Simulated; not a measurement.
# Interface layers in Al/LiH/Os, part 4 of 7

Aim: how does a layer inserted at one face change the conductance of Al/LiH/Os? The lower electrode is Al fcc(111), the upper one Os hcp(0001); the barrier is LiH rock salt(111) (H and H faces). In the first transport cell, after relaxation, the nearest pair of electrode and barrier is Al–H at 2.30 Å, at a slant, at the lower face and Os–H at 1.95 Å, at a slant, at the upper one. Added layers are forced onto the same net, whatever their own spacing. All share a net of side 2.835 Å, which strains the lower electrode by -0.8 %, the upper one by +3.1 % and the barrier by +0.0 %, against typed lattice constants near PBE's. The first steps treat the bulk electrodes alone.

PBE DFT, plane waves, PAW files (the session's first sound run).

So far, transmission at the Fermi level (a spin, zone mean): step 5 (transmission over a wide range of energy, inserted clean, atomic planes in the …) 0.00939; step 6 (conductance on a fine mesh, inserted clean, atomic planes in the barrier 9) 0.00768. Also channels of the lower lead: step 5 1.34; step 6 1.31.

## Step 7: Relaxing the interfaces, 19 atoms, spin collinear, inserted 2 monolayer of Cr at the left face

This step: PBE DFT, plane waves, PAW files.

System of this step: Al/2 monolayer of Cr/LiH/Os. The cell holds 19 atoms: 4 Al, 2 Cr, 5 H, 4 Li and 4 Os. Cell: a = 2.835 Å, b = 2.835 Å, c = 44.966 Å, α = 90.0°, β = 90.0°, γ = 120.0°. Vacuum lies along c.

The new interface needs a relaxation of its own, since bond lengths at the faces set the dipole and the overlap. A short slab in vacuum serves: only the barrier and the layers next to it are taken over, and later cells can add or drop layers in the barrier's middle. The dipole correction removes the field that unlike faces would set up across the vacuum.

input.yaml

```yaml
crystal:
  lattice:
    - [2.835, 0.0, 0.0]
    - [-1.4175, 2.4551820197, 0.0]
    - [0.0, 0.0, 44.9660610898]
  atoms:
    - { symbol: Al, position: [0.0, 0.0, 0.1779119586] }
    - { symbol: Al, position: [0.33333333, 0.66666667, 0.2300602706] }
    - { symbol: Al, position: [0.66666667, 0.33333333, 0.2822085827] }
    - { symbol: Al, position: [0.0, 0.0, 0.3343568947] }
    - { symbol: Cr, position: [0.33333333, 0.66666667, 0.3807049287], spin: 3.0 }
    - { symbol: Cr, position: [0.66666667, 0.33333333, 0.4252185008], spin: 3.0 }
    - { symbol: H, position: [0.0, 0.0, 0.4496813951] }
    - { symbol: Li, position: [0.33333333, 0.66666667, 0.475428139] }
    - { symbol: H, position: [0.66666667, 0.33333333, 0.5011748829] }
    - { symbol: Li, position: [0.0, 0.0, 0.5269216268] }
    - { symbol: H, position: [0.33333333, 0.66666667, 0.5526683708] }
    - { symbol: Li, position: [0.66666667, 0.33333333, 0.5784151147] }
    - { symbol: H, position: [0.0, 0.0, 0.6041618586] }
    - { symbol: Li, position: [0.33333333, 0.66666667, 0.6299086025] }
    - { symbol: H, position: [0.66666667, 0.33333333, 0.6556553465] }
    - { symbol: Os, position: [0.0, 0.0, 0.6801182408] }
    - { symbol: Os, position: [0.33333333, 0.66666667, 0.7274415076] }
    - { symbol: Os, position: [0.0, 0.0, 0.7747647745] }
    - { symbol: Os, position: [0.33333333, 0.66666667, 0.8220880414] }
magnetization:
  spin_polarized: true
kpoints:
  mp_grid: { grid: [12, 12, 1] }
scf:
  occupations: { method: fermi_dirac, width: 0.1 }
  max_iter: 150
hamiltonian:
  xc: pbe
efield:
  axis: 3
  dipole_correction: true
relax:
  f_tol: 0.04
  max_steps: 60
output:
  forces: true
```

Run with:

```
dft run input.yaml --threads 4 --pin off --max-ram 10240MiB --backend cpu --events-out ev --progress --plain --runs-dir out
```

Numbers of over 12 decimals in the logs are rounded to 6 here.

What it wrote:

```text
[...]
Crystal: 19 atoms, lattice volume = 312.984 Å³
Basis set: ecut = 420 eV, 6163 PW (Γ), exchange–correlation on 40×40×640 points (8 copies of the dense FFT grid, shifted against one another)
Bands: 83, of which v1, the nominal top of the filled ones, is band 61 counted from 1 (60 counted from 0)
Symmetry: 6 space group operations
k-points: 19 of 144 (time reversal used)
[...]
Starting moments: Σ|m| = 6 μB on 2 of 19 sites
[...]
SCF iter   1: F=—  HF=-55346.363387 eV  |F-HF|=—  |Δ(HF+E_count)|=         —  Δρ=5.12e-2 (↑5.12e-2 ↓2.92e-2)  dr2=1.26e2  dr2_m=8.95e-1  M=4.271 μB ∫|m|=4.541 μB  β_m=1.00  ethr=3.10e-3  p=-0.000 e·Å  D=-7.27e-7 V/Å  ΔV_dip=0.00 eV  dr2_dipole=5.62e0  V_vac-E_F(+/−)=7.04/7.04 eV  ⟨swp⟩=11.0  Hψ=16387  notcnv=0  defer=14
[...]
spin=Collinear: LDOS preconditioning applied to the charge; magnetization (m = ρ↑ − ρ↓) channel mixes plain (no charge-response kernel on spin).
SCF iter   2: F=—  HF=-55342.351202 eV  |F-HF|=—  |Δ(HF+E_count)|=    4.01e0  Δρ=2.12e-2 (↑1.79e-2 ↓2.12e-2)  dr2=4.78e1  dr2_m=2.92e-2  M=4.258 μB ∫|m|=4.526 μB  β_m=0.39  ethr=3.10e-3  p=-0.007 e·Å  D=-3.95e-3 V/Å  ΔV_dip=0.18 eV  dr2_dipole=1.46e0  V_vac-E_F(+/−)=6.44/6.26 eV  ⟨swp⟩=2.4  Hψ=6581  notcnv=0  defer=120
density mixer auto → msr1: a metal under ldos (density of states about μ 1.44 of a free-electron gas's, 32 screened modes)
SCF iter   3: F=—  HF=-55340.977990 eV  |F-HF|=—  |Δ(HF+E_count)|=    1.37e0  Δρ=1.16e-2 (↑1.12e-2 ↓1.16e-2)  dr2=4.47e0  dr2_m=2.96e-1  M=3.984 μB ∫|m|=4.293 μB  β_m=0.53  ethr=3.10e-3  p=-0.025 e·Å  D=-1.47e-2 V/Å  ΔV_dip=0.66 eV  dr2_dipole=4.15e-2  V_vac-E_F(+/−)=5.71/5.05 eV  ⟨swp⟩=2.7  Hψ=5427  notcnv=0  defer=124
[...]
SCF iter  19: F=-55341.386778 eV  HF=-55341.386780 eV  |F-HF|=1.90e-6  |Δ(HF+E_count)|=   1.10e-6  Δρ=1.30e-5 (↑1.30e-5 ↓6.51e-6)  dr2=2.19e-6  dr2_m=1.51e-7  M=0.454 μB ∫|m|=3.766 μB  ethr=3.80e-9  p=-0.046 e·Å  D=-2.67e-2 V/Å  ΔV_dip=1.20 eV  dr2_dipole=3.60e-9  V_vac-E_F(+/−)=5.26/4.06 eV  ⟨swp⟩=1.9  Hψ=9648  notcnv=0
[...]
WARN: the starting moments were not kept: 1 of 2 ended reversed and 1 kept their direction, counting a site from 0.1 μB. The largest reversed, site 4 (counted from 0, in the order of the report's site_moments_mub), started with +3.0 μB and closes at -1.5e0 μB in its sphere. The net magnetisation is 4.5e-1 μB in size, at most 0.1 of the 6 μB that the starting moments add up to as vectors. The SCF closed on another mag [...]
SCF 1 converged in 19 iterations: F = -55341.386778 eV  dr2 = 2.19e-6
[...]
relax step   1: F+E_penalty+E_count = -55341.38677824 eV  Δ(F+E_penalty+E_count) = +0.000e0 eV  max|allowed force component| = 8.856e-1 eV/Å  Δτ_max = 0.0000 Å  (19 SCF iters, dr2 threshold 4.00e-5 eV, accepted)
[...]
Starting moments: Σ|m| = 6 μB on 2 of 19 sites; this step starts from the density that it was given
[...]
SCF iter   1: F=—  HF=-55341.588628 eV  |F-HF|=—  |Δ(HF+E_count)|=         —  Δρ=1.43e-2 (↑1.43e-2 ↓1.17e-2)  dr2=2.60e0  dr2_m=4.01e-1  M=0.395 μB ∫|m|=3.097 μB  β_m=1.00  ethr=2.17e-3  p=-0.046 e·Å  D=-2.67e-2 V/Å  ΔV_dip=1.20 eV  dr2_dipole=6.11e-1  V_vac-E_F(+/−)=5.20/4.00 eV  ⟨swp⟩=1.0  Hψ=11908  notcnv=0  defer=109
efield: sawtooth ramp at fractional position 0.9491 (placed anew in the vacuum of the place that an earlier solve handed on: the zero of the levels moves with the ramp), width 0.1000; the density the first Hamiltonian is built on has a dipole p = -0.046 e·Å; the dipole correction subtracts the counter field D = -2.67e-2 V/Å, which shifts the + side's vacuum level by +1.20 eV against the − side's; the planar-averaged density in the ramp window peaks in size at 1.2e-5 e/Å³
[...]
SCF iter   2: F=—  HF=-55341.662208 eV  |F-HF|=—  |Δ(HF+E_count)|=   7.36e-2  Δρ=7.79e-3 (↑7.79e-3 ↓7.01e-3)  dr2=1.26e0  dr2_m=1.19e-1  M=0.390 μB ∫|m|=2.553 μB  β_m=0.45  ethr=2.15e-3  p=-0.043 e·Å  D=-2.51e-2 V/Å  ΔV_dip=1.13 eV  dr2_dipole=3.24e-1  V_vac-E_F(+/−)=5.15/4.02 eV  ⟨swp⟩=2.0  Hψ=3348  notcnv=0  defer=124
[...]
SCF iter  10: F=-55341.541625 eV  HF=-55341.541638 eV  |F-HF|=1.32e-5  |Δ(HF+E_count)|=   2.54e-6  Δρ=3.47e-5 (↑3.47e-5 ↓2.15e-5)  dr2=1.43e-5  dr2_m=4.36e-7  M=0.460 μB ∫|m|=2.665 μB  ethr=2.76e-8  p=-0.039 e·Å  D=-2.25e-2 V/Å  ΔV_dip=1.01 eV  dr2_dipole=1.33e-7  V_vac-E_F(+/−)=5.08/4.07 eV  ⟨swp⟩=2.9  Hψ=10482  notcnv=0
[...]
the starting moments were not kept: 1 of 2 ended reversed and 1 kept their direction, counting a site from 0.1 μB. The largest reversed, site 4 (counted from 0, in the order of the report's site_moments_mub), started with +3.0 μB and closes at -9.8e-1 μB in its sphere. The net magnetisation is 4.5e-1 μB in size, at most 0.1 of the 6 μB that the starting moments add up to as vectors.
SCF 2 converged in 10 iterations: F = -55341.541625 eV  dr2 = 1.43e-5
relax step   2: F+E_penalty+E_count = -55341.54162518 eV  Δ(F+E_penalty+E_count) = -1.548e-1 eV  max|allowed force component| = 1.887e0 eV/Å  Δτ_max = 0.1931 Å  (10 SCF iters, dr2 threshold 4.90e-5 eV, accepted)
[...]
SCF iter  15: F=-55341.797413 eV  HF=-55341.797414 eV  |F-HF|=1.39e-6  |Δ(HF+E_count)|=   5.44e-7  Δρ=1.05e-5 (↑5.58e-6 ↓1.05e-5)  dr2=1.20e-6  dr2_m=5.31e-8  M=0.003 μB ∫|m|=0.007 μB  ethr=1.40e-8  p=-0.041 e·Å  D=-2.35e-2 V/Å  ΔV_dip=1.06 eV  dr2_dipole=2.40e-7  V_vac-E_F(+/−)=5.16/4.10 eV  ⟨swp⟩=1.5  Hψ=7890  notcnv=0
[...]
WARN: the starting moments were not kept: the SCF closed with an absolute magnetisation of 6.9e-3 μB, where they sum to 6 μB in size (2 sites). That is at most 0.1 of that sum. Measured as dr2_m measures the in/out step, that magnetisation stands 2.2e-5 eV from none, at or under the dr2_threshold of 1.0e-4 eV: it is no larger than a step whose dr2_m would equal this threshold. The system may hold no moment; this SCF  [...]
SCF 3 converged in 15 iterations: F = -55341.797413 eV  dr2 = 1.20e-6
relax step   3: F+E_penalty+E_count = -55341.79741296 eV  Δ(F+E_penalty+E_count) = -2.558e-1 eV  max|allowed force component| = 4.892e-1 eV/Å  Δτ_max = 0.1562 Å  (15 SCF iters, dr2 threshold 1.00e-4 eV, accepted)
[...]
relax step   4: F+E_penalty+E_count = -55341.81167328 eV  Δ(F+E_penalty+E_count) = -1.426e-2 eV  max|allowed force component| = 2.329e-1 eV/Å  Δτ_max = 0.0453 Å  (8 SCF iters, dr2 threshold 1.61e-5 eV, accepted)
[...]
relax step   5: F+E_penalty+E_count = -55341.81697578 eV  Δ(F+E_penalty+E_count) = -5.302e-3 eV  max|allowed force component| = 8.927e-2 eV/Å  Δτ_max = 0.0400 Å  (10 SCF iters, dr2 threshold 3.65e-6 eV, accepted)
SCF iter   1: F=—  HF=-55341.817286 eV  |F-HF|=—  |Δ(HF+E_count)|=         —  Δρ=5.48e-4 (↑5.48e-4 ↓4.34e-4)  dr2=1.11e-2  dr2_m=5.46e-4  M=-0.001 μB ∫|m|=0.003 μB  β_m=0.30  ethr=5.27e-5  p=-0.042 e·Å  D=-2.42e-2 V/Å  ΔV_dip=1.09 eV  dr2_dipole=3.99e-4  V_vac-E_F(+/−)=5.20/4.11 eV  ⟨swp⟩=2.0  Hψ=4971  notcnv=0  defer=106
[...]
SCF iter  10: F=-55341.817634 eV  HF=-55341.817634 eV  |F-HF|=2.36e-9  |Δ(HF+E_count)|=  6.55e-11  Δρ=3.75e-7 (↑3.75e-7 ↓1.89e-7)  dr2=2.34e-9  dr2_m=6.88e-11  M=-0.000 μB ∫|m|=0.000 μB  ethr=3.49e-12  p=-0.042 e·Å  D=-2.40e-2 V/Å  ΔV_dip=1.08 eV  dr2_dipole=1.94e-10  V_vac-E_F(+/−)=5.19/4.11 eV  ⟨swp⟩=1.0  Hψ=7828  notcnv=0
[...]
SCF 6 converged in 10 iterations: F = -55341.817634 eV  dr2 = 2.34e-9
relax step   6: F+E_penalty+E_count = -55341.81763399 eV  Δ(F+E_penalty+E_count) = -6.582e-4 eV  max|allowed force component| = 9.369e-3 eV/Å  Δτ_max = 0.0075 Å  (10 SCF iters, accepted)
SCF converged after 10 iterations
Magnetization: -0.0001 μB (60.5000 up, 60.5000 down)
Absolute magnetization: 0.0002 μB (∫|ρ↑−ρ↓|, with the PAW one-centre terms)
[...]
Per-site moments (μB) at R_I (Å): [(-3.636237997993794e-7, 1.169437), (-2.928352810907404e-7, 1.169437), (-2.768297995535246e-7, 1.169437), (-1.82888309326832e-6, 1.095788), (4.4903147412255234e-5, 0.951788), (-7.207833272836391e-5, 0.791388), (2.5117825121364655e-7, 0.791388), (-4.923369365477489e-7, 0.804844), (-1.854677411133855e-7, 0.804844), (-1.3966753443112326e-7, 0.806807), (-4.43834253221039e-8, 0.806807), (-3.1372785123352164e-8, 0.811404), (6.970983754668545e-9, 0.811404), (-5.498261071265007e-9, 0.851395), (1.0080104599857455e-8, 0.806486), (4.091493485753697e-8, 0.806486), (4.450356978289329e-8, 1.105165), (-1.0840308011528398e-9, 1.083932), (-5.918687208628028e-8, 1.083932)]
Free energy (F): -55341.817634 eV
[...]
Internal energy: -55341.533416 eV  (E = F + TS)
E sigma→0 (E₀):  -55341.675525 eV
Entropy (-TS):   -0.284218 eV (-14.959 meV/atom)
Fermi energy:    6.987268 eV
Dipole field:    D = -0.024052 V/Å  (p = -0.041602 e·Å, saw-weighted, corrected)
Work function:   Φ+ = 5.1908 eV   Φ− = 4.1094 eV
[...]
--- Forces (eV/Å), atoms counted from 1 ---
  atom   1  Al     0.00000000    -0.00000000    -0.00085705
  atom   2  Al    -0.00000000     0.00000000    -0.00152714
  atom   3  Al    -0.00000000     0.00000000     0.00248993
  atom   4  Al     0.00000000     0.00000000    -0.00118209
  atom   5  Cr     0.00000000    -0.00000000     0.00512599
  atom   6  Cr     0.00000000     0.00000000    -0.00850388
  atom   7  H      0.00000000    -0.00000000     0.00109506
  atom   8  Li    -0.00000000     0.00000000     0.00936979
  atom   9  H      0.00000000    -0.00000000    -0.00525898
  atom  10  Li    -0.00000000     0.00000000     0.00405863
  atom  11  H      0.00000000    -0.00000000    -0.00557006
  atom  12  Li     0.00000000     0.00000000     0.00506291
  atom  13  H     -0.00000000    -0.00000000    -0.00827710
  atom  14  Li     0.00000000    -0.00000000     0.00204890
  atom  15  H      0.00000000     0.00000000    -0.00547269
  atom  16  Os     0.00000000     0.00000000     0.00239494
  atom  17  Os     0.00000000    -0.00000000     0.00333181
  atom  18  Os    -0.00000000     0.00000000    -0.00524647
  atom  19  Os     0.00000000     0.00000000     0.00693592
  max |Σ_I F_I| component: 1.84e-5 eV/Å
--- Relaxed structure (6 steps of the walk, 6 accepted, 0 SCFs on fresh bases) ---
  F+E_penalty+E_count = -55341.81763399 eV   max|allowed force component| = 9.369e-3 eV/Å
  atoms:
    - { symbol: Al, position: [-1.5582077499597854e-17, 1.558207749959784e-17, 0.179929] }
    - { symbol: Al, position: [0.333333, 0.666667, 0.232995] }
    - { symbol: Al, position: [0.666667, 0.333333, 0.284699] }
[...]
- { symbol: Cr, position: [0.333333, 0.666667, 0.384178] }
    - { symbol: Cr, position: [0.666667, 0.333333, 0.420346] }
    - { symbol: H, position: [-1.5582077499597848e-17, 1.5582077499597857e-17, 0.442603] }
    - { symbol: Li, position: [0.333333, 0.666667, 0.474223] }
    - { symbol: H, position: [0.666667, 0.333333, 0.497841] }
    - { symbol: Li, position: [-1.5582077499597848e-17, 1.558207749959785e-17, 0.525998] }
    - { symbol: H, position: [0.333333, 0.666667, 0.549810] }
    - { symbol: Li, position: [0.666667, 0.333333, 0.577338] }
    - { symbol: H, position: [-1.558207749959785e-17, 1.5582077499597848e-17, 0.601599] }
    - { symbol: Li, position: [0.333333, 0.666667, 0.629562] }
    - { symbol: H, position: [0.666667, 0.333333, 0.658667] }
    - { symbol: Os, position: [-1.5582077499597848e-17, 1.558207749959785e-17, 0.682447] }
    - { symbol: Os, position: [0.333333, 0.666667, 0.729618] }
    - { symbol: Os, position: [-1.5582077499597848e-17, 1.5582077499597854e-17, 0.776836] }
    - { symbol: Os, position: [0.333333, 0.666667, 0.822552] }
```

Run time: 4.2 min. Hardware: 4 threads of Arm Neoverse V1, shared host; peak memory 1.4 GiB; 16 min of CPU time.

Step by step:

```csv
step,energy less that of the first step (eV),largest force component (eV/Å)
1,0.0000,0.8856
2,-0.1548,1.8872
3,-0.4106,0.4892
4,-0.4249,0.2329
5,-0.4302,0.0893
6,-0.4309,0.0094
```

The run keeps the 6 symmetry operations that it works with, so distortions that break them were not tested.

The atoms that moved most (Å):

| atom | dx | dy | dz | length |
| --- | --- | --- | --- | --- |
| H7 | 0.000 | 0.000 | -0.318 | 0.318 |
| Cr6 | 0.000 | 0.000 | -0.219 | 0.219 |
| Cr5 | 0.000 | 0.000 | 0.156 | 0.156 |
| H9 | 0.000 | 0.000 | -0.150 | 0.150 |
| Al4 | 0.000 | 0.000 | 0.148 | 0.148 |
| H15 | 0.000 | 0.000 | 0.135 | 0.135 |
| Al2 | 0.000 | 0.000 | 0.132 | 0.132 |
| H11 | 0.000 | 0.000 | -0.129 | 0.129 |

Final coordinates:

```cif
data_structure
_symmetry_space_group_name_H-M 'P 1'
_symmetry_Int_Tables_number 1
_cell_length_a 2.8350
_cell_length_b 2.8350
_cell_length_c 44.9661
_cell_angle_alpha 90.000
_cell_angle_beta 90.000
_cell_angle_gamma 120.000
_cell_volume 312.98
loop_
_atom_site_label
_atom_site_type_symbol
_atom_site_fract_x
_atom_site_fract_y
_atom_site_fract_z
_atom_site_occupancy
Al1 Al 0.00000 0.00000 0.17993 1
Al2 Al 0.33333 0.66667 0.23299 1
Al3 Al 0.66667 0.33333 0.28470 1
Al4 Al 0.00000 0.00000 0.33765 1
Cr5 Cr 0.33333 0.66667 0.38418 1
Cr6 Cr 0.66667 0.33333 0.42035 1
H7 H 0.00000 0.00000 0.44260 1
Li8 Li 0.33333 0.66667 0.47422 1
H9 H 0.66667 0.33333 0.49784 1
Li10 Li 0.00000 0.00000 0.52600 1
H11 H 0.33333 0.66667 0.54981 1
Li12 Li 0.66667 0.33333 0.57734 1
H13 H 0.00000 0.00000 0.60160 1
Li14 Li 0.33333 0.66667 0.62956 1
H15 H 0.66667 0.33333 0.65867 1
Os16 Os 0.00000 0.00000 0.68245 1
Os17 Os 0.33333 0.66667 0.72962 1
Os18 Os 0.00000 0.00000 0.77684 1
Os19 Os 0.33333 0.66667 0.82255 1
```

This step gave:

- free energy: -55341.8176 eV
- Fermi energy: 6.987 eV

The largest force component on a free atom ends at 0.0094 eV/Å. At one or more of this run's solves the program warned of density in the dipole ramp over its bound, where dipole, forces and levels can be off.

[end of part 4 of 7]

[Logs are printed without paths, hosts, clocks, repeated set-up lines and the standing remarks that a program may print on its own settings, such as how far it seeks lower states.]

[Hosts, paths, dates, database ids (printed as entryN), source tags and the programs' standing remarks are cut or masked in the printed files.]
